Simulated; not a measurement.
**Electron scattering at the Σ5 (310) boundary in bcc Nb with Mn (substitutional)**

Aim: the relaxed structure and the specific resistance of the Σ5 (310) boundary in bcc Nb with Mn (substitutional).

Main program and level: unnamed code; plane-wave DFT, PBE, PAW files; relaxation of a bicrystal slab with its lowest layers held; PAW set soft_1, in the first sound run; inputs show where later runs differ.

## Step 1: Starting point

The cell holds 19 atoms: 18 Nb and 1 Mn. Its edges and angles: a = 5.483 Å, b = 3.306 Å, c = 30.220 Å, α = 90.0°, β = 90.0°, γ = 72.5°. It derives from Nb. built on the (3 1 0) plane; 1 overlapping atoms removed and the grains opened by 0.4 Å. Vacuum lies along c.

## Step 2: Relaxing the bicrystal

The boundary is built by mirroring the lower grain in the boundary plane and removing any atoms that overlap; then the Mn is put in at the boundary. A thin bicrystal slab is relaxed first, with the lowest layers held and the upper grain free to shift and open.

File input.yaml:

```yaml
crystal:
  lattice:
    - [5.4828782722, 0.0, 0.0]
    - [0.9968869586, 3.1524333588, 0.0]
    - [0.0, 0.0, 30.2197895304]
  atoms:
    - { symbol: Nb, position: [0.8000000001, 0.6000000001, 0.1654544945] }
    - { symbol: Nb, position: [0.2000000001, 0.9000000001, 0.2000524807] }
    - { symbol: Nb, position: [0.6000000001, 0.2000000001, 0.234650467] }
    - { symbol: Nb, position: [0.0, 0.5000000001, 0.2692484532] }
    - { symbol: Nb, position: [0.4, 0.8000000001, 0.3038464395] }
    - { symbol: Nb, position: [0.8, 0.1, 0.3384444258] }
    - { symbol: Nb, position: [0.2, 0.4, 0.373042412] }
    - { symbol: Nb, position: [0.6, 0.7, 0.4076403983] }
    - { symbol: Mn, position: [0.0, 0.0, 0.4422383845] }
    - { symbol: Nb, position: [0.6, 0.7, 0.4900727303] }
    - { symbol: Nb, position: [0.2, 0.4, 0.5246707166] }
    - { symbol: Nb, position: [0.8, 0.1, 0.5592687028] }
    - { symbol: Nb, position: [0.4, 0.8000000001, 0.5938666891] }
    - { symbol: Nb, position: [0.0, 0.5000000001, 0.6284646754] }
    - { symbol: Nb, position: [0.6000000001, 0.2000000001, 0.6630626616] }
    - { symbol: Nb, position: [0.2000000001, 0.9000000001, 0.6976606479] }
    - { symbol: Nb, position: [0.8000000001, 0.6000000001, 0.7322586341] }
    - { symbol: Nb, position: [0.4000000001, 0.3000000001, 0.7668566204] }
    - { symbol: Nb, position: [1.0e-10, 1.0e-10, 0.8014546066] }
kpoints:
  mp_grid: { grid: [7, 7, 1] }
hamiltonian:
  xc: pbe
  pseudopotentials: { kind: paw, paw: { folder: soft_1 } }
scf:
  occupations: { method: fermi_dirac, width: 0.1 }
relax:
  f_tol: 0.03
  max_steps: 80
  constraints: [{ sites: [0, 1, 2] }]
```

The run is started by

```sh
> dft run input.yaml --threads 4 --pin off --max-ram 15360MiB --backend cpu --events-out ev --progress --plain --runs-dir out
```

Numbers of over 12 decimals in the logs are rounded to 6 here.

The log of the run:

```text
Engine: dft, aarch64-unknown-linux-gnu
Pseudopotentials: kind: paw
Pseudopotential: Nb, paw, valence charge 13, recommended cutoff 420 eV (normal), soft_1/Nb.paw
Pseudopotential: Mn, paw, valence charge 15, recommended cutoff 420 eV (normal), soft_1/Mn.paw
Functional definition: PBE
  parameter kappa = 0.804
  parameter beta = 0.066725
  exchange = pbe_x(kappa = kappa, mu = beta*pi^2/3)
  correlation = pbe_c(beta = beta)
Crystal: 19 atoms, lattice volume = 522.331 Å³
Basis set: ecut = 420 eV, 10265 PW (Γ), exchange–correlation on 80×48×432 points (8 copies of the dense FFT grid, shifted against one another)
Bands: 150, of which v1, the nominal top of the filled ones, is band 125 counted from 1 (124 counted from 0)
Symmetry: 2 space group operations
Space group: Cm (ITA 8), of the structure as read, at distance tolerance 8.1e-5 Å
k-points: 16 of 49 (time reversal used)
Non-local potential: Nb, projectors of the file, l = 0: 3, l = 1: 2, l = 2: 2, l = 3: 1
Non-local potential: Mn, projectors of the file, l = 0: 3, l = 1: 2, l = 2: 3, l = 3: 1
PAW form: soft (Blöchl's): semilocal exchange-correlation on the pseudo side does not see the compensation charge
PAW one-centre angular grid: Nb, 590 points (default); XC on 64 Gauss nodes
PAW one-centre angular grid: Mn, 590 points (default); XC on 64 Gauss nodes
Initial density: superposition of atomic densities (neutral atoms: chi_scale 0, normalization atom)
Initial wavefunctions: pseudopotential atomic-orbital guess
Functional: x = pbe(κ = 0.804, μ = 0.219515), c = pbe(β = 0.066725)
SCF iter   1: F=—  HF=-85852.036359 eV  |F-HF|=—  |Δ(HF+E_count)|=         —  Δρ=1.17e-1  dr2=5.15e2  ethr=3.10e-3  ⟨swp⟩=9.2  Hψ=11124  notcnv=0
preconditioner: auto → LDOS  [metal: Δε(μ)=0.012 eV  Ē_g=3.685 eV  σ=0.100 eV  W_gap=0.03  n_scr=118 (ndim 8)  ℏωp=16.0 eV  f_vac=0.270  D(μ)=17.24/eV (n_scr^D=126)  β→1.0]
SCF iter   2: F=—  HF=-85851.176531 eV  |F-HF|=—  |Δ(HF+E_count)|=   8.60e-1  Δρ=1.51e-1  dr2=1.33e3  ethr=3.10e-3  ⟨swp⟩=14.9  Hψ=15432  notcnv=0  defer=19  recentre
SCF iter   3: F=—  HF=-85836.418088 eV  |F-HF|=—  |Δ(HF+E_count)|=    1.48e1  Δρ=5.78e-2  dr2=1.31e2  ethr=3.10e-3  ⟨swp⟩=12.5  Hψ=11137  notcnv=0  defer=16
SCF iter   4: F=—  HF=-85832.930026 eV  |F-HF|=—  |Δ(HF+E_count)|=    3.49e0  Δρ=1.20e-2  dr2=1.61e0  ethr=3.10e-3  ⟨swp⟩=7.8  Hψ=6361  notcnv=0  defer=5
SCF iter   5: F=—  HF=-85832.852341 eV  |F-HF|=—  |Δ(HF+E_count)|=   7.77e-2  Δρ=5.61e-3  dr2=9.54e-1  ethr=6.48e-4  ⟨swp⟩=3.9  Hψ=3792  notcnv=0  defer=7
SCF iter   6: F=—  HF=-85832.848085 eV  |F-HF|=—  |Δ(HF+E_count)|=   4.26e-3  Δρ=2.77e-3  dr2=1.89e-1  ethr=3.83e-4  ⟨swp⟩=2.1  Hψ=2729  notcnv=0  defer=1
SCF iter   7: F=—  HF=-85832.843978 eV  |F-HF|=—  |Δ(HF+E_count)|=   4.11e-3  Δρ=9.73e-4  dr2=1.17e-2  ethr=7.58e-5  ⟨swp⟩=1.8  Hψ=2749  notcnv=0
SCF iter   8: F=—  HF=-85832.844725 eV  |F-HF|=—  |Δ(HF+E_count)|=   7.46e-4  Δρ=2.02e-4  dr2=6.93e-4  ethr=4.70e-6  ⟨swp⟩=2.1  Hψ=2994  notcnv=0
SCF iter   9: F=—  HF=-85832.845085 eV  |F-HF|=—  |Δ(HF+E_count)|=   3.60e-4  Δρ=1.91e-4  dr2=4.46e-4  ethr=2.78e-7  ⟨swp⟩=2.7  Hψ=3431  notcnv=0
SCF iter  10: F=—  HF=-85832.845082 eV  |F-HF|=—  |Δ(HF+E_count)|=   3.05e-6  Δρ=3.59e-5  dr2=2.83e-5  ethr=1.79e-7  ⟨swp⟩=1.3  Hψ=2408  notcnv=0
SCF iter  11: F=-85832.845072 eV  HF=-85832.845082 eV  |F-HF|=1.02e-5  |Δ(HF+E_count)|=   1.94e-7  Δρ=2.55e-5  dr2=1.20e-5  ethr=9.04e-9  ⟨swp⟩=4.9  Hψ=7423  notcnv=0
SCF 1 converged in 11 iterations: F = -85832.845072 eV  dr2 = 1.20e-5
  greatest PAW one-centre occupation: 1.000 electrons in one spin orbital (limit 2), on the Mn atom at site 8 (counted from 0), in its partial waves of l = 0
relax step   1: F+E_penalty+E_count = -85832.84507169 eV  Δ(F+E_penalty+E_count) = +0.000e0 eV  max|allowed force component| = 1.614e0 eV/Å  Δτ_max = 0.0000 Å  (11 SCF iters, dr2 threshold 2.25e-5 eV, accepted)
Initial density: handed on by an earlier stage of this run
Initial wavefunctions: those handed on with the density
SCF iter   1: F=—  HF=-85833.905858 eV  |F-HF|=—  |Δ(HF+E_count)|=         —  Δρ=2.53e-2  dr2=1.40e1  ethr=3.10e-3  ⟨swp⟩=7.4  Hψ=6763  notcnv=0
preconditioner: auto → LDOS  [metal: Δε(μ)=0.004 eV  Ē_g=3.076 eV  σ=0.100 eV  W_gap=0.01  n_scr=118 (ndim 8)  ℏωp=16.0 eV  f_vac=0.278  D(μ)=24.44/eV (n_scr^D=242)  β→1.0]
SCF iter   2: F=—  HF=-85833.505312 eV  |F-HF|=—  |Δ(HF+E_count)|=   4.01e-1  Δρ=9.93e-3  dr2=8.06e-1  ethr=3.10e-3  ⟨swp⟩=2.2  Hψ=3013  notcnv=0
SCF iter   3: F=—  HF=-85833.482625 eV  |F-HF|=—  |Δ(HF+E_count)|=   2.27e-2  Δρ=5.91e-3  dr2=2.28e-1  ethr=3.24e-4  ⟨swp⟩=2.4  Hψ=3613  notcnv=0  defer=1
SCF iter   4: F=—  HF=-85833.465858 eV  |F-HF|=—  |Δ(HF+E_count)|=   1.68e-2  Δρ=1.83e-3  dr2=3.72e-2  ethr=9.15e-5  ⟨swp⟩=2.0  Hψ=3262  notcnv=0
SCF iter   5: F=—  HF=-85833.465068 eV  |F-HF|=—  |Δ(HF+E_count)|=   7.91e-4  Δρ=7.38e-4  dr2=5.85e-3  ethr=1.49e-5  ⟨swp⟩=2.0  Hψ=2770  notcnv=0
SCF iter   6: F=—  HF=-85833.464836 eV  |F-HF|=—  |Δ(HF+E_count)|=   2.31e-4  Δρ=3.97e-4  dr2=1.04e-3  ethr=2.35e-6  ⟨swp⟩=2.0  Hψ=3043  notcnv=0
SCF iter   7: F=-85833.464779 eV  HF=-85833.464799 eV  |F-HF|=1.95e-5  |Δ(HF+E_count)|=   3.78e-5  Δρ=4.83e-5  dr2=2.74e-5  ethr=4.02e-8  ⟨swp⟩=3.3  Hψ=8334  notcnv=0
SCF 2 converged in 7 iterations: F = -85833.464779 eV  dr2 = 2.74e-5
relax step   2: F+E_penalty+E_count = -85833.46477920 eV  Δ(F+E_penalty+E_count) = -6.197e-1 eV  max|allowed force component| = 5.191e-1 eV/Å  Δτ_max = 0.1947 Å  (7 SCF iters, dr2 threshold 1.00e-4 eV, accepted)
SCF iter   1: F=—  HF=-85833.993054 eV  |F-HF|=—  |Δ(HF+E_count)|=         —  Δρ=1.68e-2  dr2=1.88e1  ethr=3.10e-3  ⟨swp⟩=5.5  Hψ=6083  notcnv=0
preconditioner: auto → LDOS  [metal: Δε(μ)=0.002 eV  Ē_g=3.118 eV  σ=0.100 eV  W_gap=0.01  n_scr=118 (ndim 8)  ℏωp=16.0 eV  f_vac=0.283  D(μ)=23.31/eV (n_scr^D=226)  β→1.0]
SCF iter   2: F=—  HF=-85833.730855 eV  |F-HF|=—  |Δ(HF+E_count)|=   2.62e-1  Δρ=4.72e-3  dr2=6.73e-1  ethr=3.10e-3  ⟨swp⟩=2.0  Hψ=2941  notcnv=0
SCF iter   3: F=—  HF=-85833.716687 eV  |F-HF|=—  |Δ(HF+E_count)|=   1.42e-2  Δρ=3.39e-3  dr2=1.20e-1  ethr=2.70e-4  ⟨swp⟩=2.1  Hψ=4244  notcnv=0
SCF iter   4: F=—  HF=-85833.693891 eV  |F-HF|=—  |Δ(HF+E_count)|=   2.28e-2  Δρ=6.60e-4  dr2=4.95e-3  ethr=4.81e-5  ⟨swp⟩=2.0  Hψ=3940  notcnv=0
SCF iter   5: F=—  HF=-85833.693491 eV  |F-HF|=—  |Δ(HF+E_count)|=   4.00e-4  Δρ=3.51e-4  dr2=8.70e-4  ethr=1.99e-6  ⟨swp⟩=3.2  Hψ=4277  notcnv=0
SCF iter   6: F=—  HF=-85833.693489 eV  |F-HF|=—  |Δ(HF+E_count)|=   1.95e-6  Δρ=1.23e-4  dr2=1.31e-4  ethr=3.49e-7  ⟨swp⟩=1.9  Hψ=3119  notcnv=0
[...]
relax step   6: F+E_penalty+E_count = -85833.86274845 eV  Δ(F+E_penalty+E_count) = -6.833e-4 eV  max|allowed force component| = 1.539e-1 eV/Å  Δτ_max = 0.0659 Å  (6 SCF iters, dr2 threshold 2.16e-5 eV, accepted)
relax step   7: F+E_penalty+E_count = -85833.87842489 eV  Δ(F+E_penalty+E_count) = -1.568e-2 eV  max|allowed force component| = 1.259e-1 eV/Å  Δτ_max = 0.0825 Å  (7 SCF iters, dr2 threshold 1.33e-5 eV, accepted)
relax step   8: F+E_penalty+E_count = -85833.91352363 eV  Δ(F+E_penalty+E_count) = -3.510e-2 eV  max|allowed force component| = 2.968e-1 eV/Å  Δτ_max = 0.1990 Å  (7 SCF iters, dr2 threshold 9.73e-6 eV, accepted)
relax step   9: F+E_penalty+E_count = -85833.95827995 eV  Δ(F+E_penalty+E_count) = -4.476e-2 eV  max|allowed force component| = 4.485e-1 eV/Å  Δτ_max = 0.1926 Å  (7 SCF iters, dr2 threshold 5.89e-5 eV, accepted)
relax step  10: F+E_penalty+E_count = -85833.98626275 eV  Δ(F+E_penalty+E_count) = -2.798e-2 eV  max|allowed force component| = 3.982e-1 eV/Å  Δτ_max = 0.1314 Å  (7 SCF iters, dr2 threshold 1.00e-4 eV, accepted)
relax step  11: F+E_penalty+E_count = -85834.00978642 eV  Δ(F+E_penalty+E_count) = -2.352e-2 eV  max|allowed force component| = 2.495e-1 eV/Å  Δτ_max = 0.1441 Å  (6 SCF iters, dr2 threshold 1.00e-4 eV, accepted)
relax step  12: F+E_penalty+E_count = -85834.03951614 eV  Δ(F+E_penalty+E_count) = -2.973e-2 eV  max|allowed force component| = 2.259e-1 eV/Å  Δτ_max = 0.1311 Å  (7 SCF iters, dr2 threshold 2.44e-5 eV, accepted)
relax step  13: F+E_penalty+E_count = -85834.06637600 eV  Δ(F+E_penalty+E_count) = -2.686e-2 eV  max|allowed force component| = 1.410e-1 eV/Å  Δτ_max = 0.1922 Å  (7 SCF iters, dr2 threshold 2.00e-5 eV, accepted)
relax step  14: F+E_penalty+E_count = -85834.07939436 eV  Δ(F+E_penalty+E_count) = -1.302e-2 eV  max|allowed force component| = 1.229e-1 eV/Å  Δτ_max = 0.1498 Å  (7 SCF iters, dr2 threshold 7.75e-6 eV, accepted)
relax step  15: F+E_penalty+E_count = -85834.08646203 eV  Δ(F+E_penalty+E_count) = -7.068e-3 eV  max|allowed force component| = 2.076e-1 eV/Å  Δτ_max = 0.1945 Å  (8 SCF iters, dr2 threshold 5.89e-6 eV, accepted)
relax step  16: F+E_penalty+E_count = -85834.09236070 eV  Δ(F+E_penalty+E_count) = -5.899e-3 eV  max|allowed force component| = 1.590e-1 eV/Å  Δτ_max = 0.0833 Å  (6 SCF iters, dr2 threshold 3.28e-5 eV, accepted)
relax step  17: F+E_penalty+E_count = -85834.09627561 eV  Δ(F+E_penalty+E_count) = -3.915e-3 eV  max|allowed force component| = 5.087e-2 eV/Å  Δτ_max = 0.0190 Å  (5 SCF iters, dr2 threshold 1.48e-5 eV, accepted)
relax step  18: F+E_penalty+E_count = -85834.09841141 eV  Δ(F+E_penalty+E_count) = -2.136e-3 eV  max|allowed force component| = 7.832e-2 eV/Å  Δτ_max = 0.0439 Å  (8 SCF iters, accepted)
SCF iter   1: F=—  HF=-85834.108463 eV  |F-HF|=—  |Δ(HF+E_count)|=         —  Δρ=3.51e-3  dr2=7.64e-2  ethr=1.35e-3  ⟨swp⟩=4.1  Hψ=4566  notcnv=0
preconditioner: auto → LDOS  [metal: Δε(μ)=0.002 eV  Ē_g=3.205 eV  σ=0.100 eV  W_gap=0.01  n_scr=118 (ndim 8)  ℏωp=16.0 eV  f_vac=0.300  D(μ)=23.05/eV (n_scr^D=226)  β→1.0]
SCF iter   2: F=—  HF=-85834.101555 eV  |F-HF|=—  |Δ(HF+E_count)|=   6.91e-3  Δρ=1.21e-3  dr2=1.92e-2  ethr=3.07e-5  ⟨swp⟩=2.2  Hψ=4411  notcnv=0
SCF iter   3: F=—  HF=-85834.099309 eV  |F-HF|=—  |Δ(HF+E_count)|=   2.25e-3  Δρ=3.81e-4  dr2=2.19e-3  ethr=7.71e-6  ⟨swp⟩=2.0  Hψ=4032  notcnv=0
SCF iter   4: F=—  HF=-85834.099036 eV  |F-HF|=—  |Δ(HF+E_count)|=   2.73e-4  Δρ=1.50e-4  dr2=3.05e-4  ethr=8.79e-7  ⟨swp⟩=2.3  Hψ=4082  notcnv=0
SCF iter   5: F=—  HF=-85834.099015 eV  |F-HF|=—  |Δ(HF+E_count)|=   2.06e-5  Δρ=9.85e-5  dr2=5.48e-5  ethr=1.23e-7  ⟨swp⟩=2.7  Hψ=4076  notcnv=0
SCF iter   6: F=—  HF=-85834.099370 eV  |F-HF|=—  |Δ(HF+E_count)|=   3.55e-4  Δρ=1.92e-5  dr2=2.49e-6  ethr=2.20e-8  ⟨swp⟩=2.1  Hψ=3401  notcnv=0
SCF iter   7: F=—  HF=-85834.099370 eV  |F-HF|=—  |Δ(HF+E_count)|=   1.60e-7  Δρ=8.59e-6  dr2=6.78e-7  ethr=1.00e-9  ⟨swp⟩=2.1  Hψ=4073  notcnv=0
SCF iter   8: F=—  HF=-85834.099371 eV  |F-HF|=—  |Δ(HF+E_count)|=   3.55e-7  Δρ=6.21e-6  dr2=3.00e-7  ethr=2.72e-10  ⟨swp⟩=2.1  Hψ=3355  notcnv=0
SCF iter   9: F=-85834.099371 eV  HF=-85834.099371 eV  |F-HF|=8.13e-8  |Δ(HF+E_count)|=   1.90e-8  Δρ=3.42e-6  dr2=8.55e-8  ethr=4.02e-11  ⟨swp⟩=3.3  Hψ=8145  notcnv=0
SCF 19 converged in 9 iterations: F = -85834.099371 eV  dr2 = 8.55e-8
relax step  19: F+E_penalty+E_count = -85834.09937056 eV  Δ(F+E_penalty+E_count) = -9.591e-4 eV  max|allowed force component| = 1.921e-2 eV/Å  Δτ_max = 0.0488 Å  (9 SCF iters, accepted)
SCF converged after 9 iterations
Free energy (F): -85834.099371 eV
Harris-Foulkes:  -85834.099371 eV  (|F-HF|=8.13e-8)
Internal energy: -85833.334000 eV  (E = F + TS)
E sigma→0 (E₀):  -85833.716685 eV
Entropy (-TS):   -0.765371 eV (-40.283 meV/atom)
Fermi energy:    10.340498 eV
--- Per-component energies (eV) ---
  E_band       = -3297.681757
  E_kinetic    = 7027.814720
  E_local      = -223773.508680  (includes V_loc(G=0)·N_el)
  E_nonlocal   = 2170.623557
  E_hartree    = 108745.087230
  E_xc         = -3085.853332
  E_vxc        = -3742.602438  (∫ρ·V_xc dr)
  E_paw        = -56806.859269  (= ΣΔE_a)
  E_vpaw       = -2470.150123  (= ΣTr[D̂ρ^β])
  E_aug_tail   = 0.000847  (compensation charges beyond the density's cutoff)
  E_ewald      = 79889.360927
  E_smearing   = -0.765371  (= −TS)
  E_closure    = -0.000000  (closes the sum)
  Σ components = -85834.099371   (vs F -85834.099371, Δ=0.00e0)
--- Forces (eV/Å), atoms counted from 1 ---
  atom   1  Nb     0.18394171    -0.05816748     1.51816740
  atom   2  Nb    -0.48740659     0.15413150    -0.54576625
  atom   3  Nb     0.30912466    -0.09775380    -0.96789775
  atom   4  Nb    -0.00040535     0.00012818    -0.00024537
  atom   5  Nb    -0.00214012     0.00067676    -0.00524777
  atom   6  Nb     0.00662791    -0.00209593     0.00843863
  atom   7  Nb    -0.01840977     0.00582168    -0.00161876
  atom   8  Nb    -0.00398675     0.00126072     0.01375265
  atom   9  Mn     0.00762452    -0.00241108    -0.00527008
  atom  10  Nb     0.00388291    -0.00122789    -0.01920856
  atom  11  Nb     0.00152381    -0.00048187     0.00880361
  atom  12  Nb    -0.00560304     0.00177184    -0.00944638
  atom  13  Nb     0.01129178    -0.00357078     0.00652048
  atom  14  Nb    -0.01186837     0.00375311    -0.01174814
  atom  15  Nb     0.00943331    -0.00298307     0.01330057
  atom  16  Nb    -0.00188180     0.00059508    -0.00011313
  atom  17  Nb     0.00529644    -0.00167488     0.00510649
  atom  18  Nb    -0.00128904     0.00040763    -0.00594770
  atom  19  Nb    -0.00559860     0.00177043    -0.00155040
  max |Σ_I F_I| component: 1.58e-4 eV/Å
--- Relaxed structure (19 steps of the walk, 19 accepted, 0 SCFs on fresh bases) ---
  F+E_penalty+E_count = -85834.09937056 eV   max|allowed force component| = 1.921e-2 eV/Å
  atoms:
    - { symbol: Nb, position: [0.800000, 0.59999999995, 0.165454] }
    - { symbol: Nb, position: [0.200000, 0.900000, 0.200052] }
    - { symbol: Nb, position: [0.6000000001, 0.200000, 0.234650] }
    - { symbol: Nb, position: [-0.0039486, 0.501974, 0.267606] }
    - { symbol: Nb, position: [0.385773, 0.807114, 0.304225] }
    - { symbol: Nb, position: [0.803685, 0.098158, 0.335063] }
    - { symbol: Nb, position: [0.165063, 0.417468, 0.383917] }
    - { symbol: Nb, position: [0.604538, 0.697731, 0.397385] }
    - { symbol: Mn, position: [-0.174091, 0.087045, 0.444880] }
    - { symbol: Nb, position: [0.378477, 0.810762, 0.471354] }
    - { symbol: Nb, position: [-0.025775, 0.512887, 0.501887] }
    - { symbol: Nb, position: [0.578589, 0.210705, 0.538628] }
    - { symbol: Nb, position: [0.181076, 0.909462, 0.572229] }
    - { symbol: Nb, position: [-0.218948, 0.609474, 0.606861] }
    - { symbol: Nb, position: [0.377626, 0.311187, 0.641738] }
    - { symbol: Nb, position: [-0.020625, 1.010312, 0.677551] }
    - { symbol: Nb, position: [0.578478, 0.710761, 0.711638] }
    - { symbol: Nb, position: [0.160821, 0.419589, 0.746716] }
    - { symbol: Nb, position: [-0.232497, 0.116249, 0.773364] }
```

Elapsed: 13 min, on 4 threads of Arm Neoverse V1, shared host; peak memory 2.2 GiB; 49 min of CPU time.

This run has no spin polarisation, although Mn can carry a moment.

Relaxation path:

| step | energy less that of the first step (eV) | largest force component (eV/Å) |
| --- | --- | --- |
| 1 | 0.0000 | 1.6142 |
| 2 | -0.6197 | 0.5191 |
| 3 | -0.8484 | 0.2918 |
| 4 | -0.9596 | 0.2625 |
| 5 | -1.0170 | 0.1965 |
| 6 | -1.0177 | 0.1539 |
| 7 | -1.0334 | 0.1259 |
| 8 | -1.0685 | 0.2968 |
| 9 | -1.1132 | 0.4485 |
| 10 | -1.1412 | 0.3982 |
| 11 | -1.1647 | 0.2495 |
| 12 | -1.1944 | 0.2259 |
| 13 | -1.2213 | 0.1410 |
| 14 | -1.2343 | 0.1229 |
| 15 | -1.2414 | 0.2076 |
| 16 | -1.2473 | 0.1590 |
| 17 | -1.2512 | 0.0509 |
| 18 | -1.2533 | 0.0783 |
| 19 | -1.2543 | 0.0192 |

The run keeps the 2 symmetry operations that it works with, so distortions that break them were not tested.

The atoms that moved most (Å):

| atom | dx | dy | dz | length |
| --- | --- | --- | --- | --- |
| Nb19 | -1.159 | 0.366 | -0.849 | 1.483 |
| Nb18 | -1.192 | 0.377 | -0.609 | 1.391 |
| Nb11 | -1.125 | 0.356 | -0.689 | 1.366 |
| Nb15 | -1.108 | 0.351 | -0.644 | 1.329 |
| Nb13 | -1.091 | 0.345 | -0.654 | 1.318 |
| Nb14 | -1.091 | 0.345 | -0.653 | 1.318 |
| Nb17 | -1.104 | 0.349 | -0.623 | 1.315 |
| Nb12 | -1.104 | 0.349 | -0.624 | 1.315 |

This step gave:

```yaml
free_energy: -85834.0994 eV
energy_at_zero_smearing: -85833.7167 eV
fermi_energy: 10.34 eV
```

The largest force component on a free atom ends at 0.019 eV/Å, under the tolerance of 0.03, after 19 steps.

[end of part 1 of 2]

[Logs are printed without paths, hosts, clocks, repeated set-up lines and the standing remarks that a program may print on its own settings, such as how far it seeks lower states.]

[Hosts, paths, dates, database ids (printed as entryN), source tags and the programs' standing remarks are cut or masked in the printed files.]
